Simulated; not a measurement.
Entries from a set of simulations; values are calculated unless marked as measured.

```
! title: Ir(111) + 3 layers Ru(0001) / 4.0 Å vacuum / Ir(111) under bias
! method: plane-wave DFT, PBE, PAW files; density and current solved under bias between two reservoirs (Landauer), atoms on ideal sites; PAW set soft_1 (and 1 further level or step)
! program: unnamed code
! settings of one run: cutoff 420 eV, 8×8×1 k-mesh, Fermi-Dirac occupations, smearing width 0.1 eV, lead face Ir(111), overlayer Ru(0001), overlayer layers 3, gap 4 A, plane to plane, PAW set soft 1
! cost: 1 run, 15 min in all on 4 threads of Arm Neoverse V1, shared host (the runs of this entry)
! notes: The program’s warnings: xc potential rough in thin density. Spin-orbit coupling is left out, which matters for Ir.
! conductance at 0 V: 4.4e14 S/m²
! current density at -1 V: -4.45e14 A/m²
! current density at -0.5 V: -2.20e14 A/m²
! current density at 0.5 V: 2.19e14 A/m²
! current density at 1 V: 4.05e14 A/m²
! voltage drop at 1 V: 0.886 V
CELL_PARAMETERS angstrom
2.71487 0.00000 0.00000
-1.35743 2.35114 0.00000
0.00000 0.00000 68.75860
ATOMIC_POSITIONS crystal
Ir 0.00000 0.00000 0.10181
Ir 0.33333 0.66667 0.13404
Ir 0.66667 0.33333 0.16628
Ir 0.00000 0.00000 0.19852
Ir 0.33333 0.66667 0.23076
Ir 0.66667 0.33333 0.26300
Ir 0.00000 0.00000 0.29524
Ir 0.33333 0.66667 0.32748
Ir 0.66667 0.33333 0.35971
Ir 0.00000 0.00000 0.39195
Ir 0.33333 0.66667 0.42419
Ru 0.66667 0.33333 0.45578
Ru 0.33333 0.66667 0.48670
Ru 0.66667 0.33333 0.51763
Ir 0.00000 0.00000 0.57581
Ir 0.33333 0.66667 0.60805
Ir 0.66667 0.33333 0.64029
Ir 0.00000 0.00000 0.67252
Ir 0.33333 0.66667 0.70476
Ir 0.66667 0.33333 0.73700
Ir 0.00000 0.00000 0.76924
Ir 0.33333 0.66667 0.80148
Ir 0.66667 0.33333 0.83372
Ir 0.00000 0.00000 0.86596
Ir 0.33333 0.66667 0.89819
```

[Logs are printed without paths, hosts, clocks, repeated set-up lines and the standing remarks that a program may print on its own settings, such as how far it seeks lower states.]

[Hosts, paths, dates, database ids (printed as entryN), source tags and the programs' standing remarks are cut or masked in the printed files.]
